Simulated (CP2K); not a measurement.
Two runs for the O K edge of N-methylacetamide. Run A: CP2K XAS_TDP, all-electron GAPW, PBEh(45%), aug-cc-pVDZ, TDA, no relativity. Run B differs in one setting.

First lines with a strength over 0.0015. A:

| atom | energy (eV) | states | strength, one atom |
| --- | --- | --- | --- |
| O5 (bonded to C) | 527.53 | 1 | 0.0364 |
|  | 533.30 | 1 | 0.0018 |
|  | 533.73 | 1 | 0.0032 |
|  | 534.31 | 1 | 0.0074 |
|  | 534.69 | 1 | 0.0037 |

B:

| atom | energy (eV) | states | strength, one atom |
| --- | --- | --- | --- |
| O5 (bonded to C) | 530.14 | 1 | 0.0384 |
|  | 533.81 | 1 | 0.0019 |
|  | 535.66 | 1 | 0.0019 |
|  | 536.08 | 1 | 0.0019 |
|  | 536.48 | 1 | 0.0038 |

Question: Which was it: GW2X switched on, the basis, the functional, scalar relativity switched on?

The functional (functional from PBEh(45%) to BHandHLYP; the lines alone don't name the new value). A functional moves all lines by electronvolts and changes their spacings and strengths. Against PBEh(45%) in aug-cc-pVDZ, the leading line moves by +2.61 eV, to 530.14 eV; the strength of O5's goes from 0.0364 to 0.0384. The next line of O5 over the strength cut lies 3.67 eV higher, against 5.77.

Wall times of the underlying runs (CP2K, core-level spectrum, C3H7NO, 12 atoms, basis aug-cc-pVDZ), all on 2 threads of Arm Neoverse V2, shared host:

| level | wall time |
| --- | --- |
| PBEh(45%), all-electron | 72 s |
| BHandHLYP, all-electron | 70 s |

[Hosts, paths, dates, database ids (printed as entryN), source tags and the programs' standing remarks are cut or masked in the printed files.]
